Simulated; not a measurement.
## 2H-MoS2 under Ta2NO2 MXene, AA: dipole of the cell against applied field, fitted and tested on a withheld row

System: 2H-MoS2 under Ta2NO2 MXene, AA, 2 S, 1 Mo, 2 O, 2 Ta and 1 N in the cell. Cell as run: a = 3.095, b = 3.095, c = 28.704 Å, angles 90.0, 90.0, 120.0°, 8 atoms. From the study “Stack of 2H-MoS2 under Ta2NO2 MXene, unshifted in a perpendicular field”.

Method: plane-wave DFT, PBEsol-D3(BJ), built-in PAW; response to a field along the normal, atoms held. The program's warnings: xc potential rough in thin density. There is no gap over 0.03 eV, with or without the field. The first relaxation ran with spin and lost its moment, and the later runs have none; other magnetic states were not tried. Spin-orbit coupling is left out, which matters for the bands of elements this heavy.

The table, with one value held back:

| applied field (V/Å) | dipole of the cell (e·Å) |
| --- | --- |
| -0.05 | -0.0193 |
| 0 | 0.0057 |
| 0.05 | 0.0306 |
| 0.1 | 0.0555 |
| 0.2 | ? |
| 0.3 | 0.1550 |

Fit the rows given and predict the dipole of the cell at applied field = 0.2 V/Å.

**Law.** In a weak field the induced dipole is proportional to the field, so the points should lie on a straight line whose intercept is the permanent dipole. In symbols, p = c0 + c1 F, with dipole of the cell in e·Å.

**Fit.** Least squares on 5 rows: the means are 0.08 for F and 0.0455 for the value; the sums about the means are Sxx = 0.073 and Sxy = 0.036345. So c1 = Sxy/Sxx = 0.497877 and c0 = 0.0455 − c1 × 0.08 = 0.0056699.

| applied field (V/Å) | computed | fit | computed − fit |
| --- | --- | --- | --- |
| -0.05 | -0.0193 | -0.01922 | -0.00008 |
| 0 | 0.0057 | 0.00567 | 0.00003 |
| 0.05 | 0.0306 | 0.03056 | 0.00004 |
| 0.1 | 0.0555 | 0.05546 | 0.00004 |
| 0.3 | 0.1550 | 0.15503 | -0.00003 |

The slope, 0.498 e Å²/V, is the response of the cell; times 14.40 eV Å it is a polarisability volume α of 7.17 Å³. Over the cell's area of 8.298 Å², 4πα/A = 10.9 Å, which in a slab model is d (1 − 1/ε).

**Prediction.** At applied field = 0.2 V/Å the law predicts 0.10525 e·Å. The computed value is 0.1052 e·Å, within one unit of its last digit of the prediction. The row lies between fitted rows, so this is an interpolation. The miss is of the size of the rounding of the printed values.

Wall times in the study that this comes from, which may hold more runs than are used here (PBEsol-D3(BJ), Ta2MoS2NO2, 8 atoms, k-mesh 18×18×1, cutoff 420 eV), all on 4 threads of Arm Neoverse V1, shared host:

| run | runs | wall time |
| --- | --- | --- |
| SCF, bands and DOS | 2 | 44 to 46 s each |
| SCF and bands | 4 | 26 to 27 s each |

[Hosts, paths, dates, database ids (printed as entryN), source tags and the programs' standing remarks are cut or masked in the printed files.]

[Maps of the electrostatic potential energy from the program leave out the sawtooth potential of an applied field or a dipole correction, so their vacuum need not be flat; planar profiles and work functions include it.]
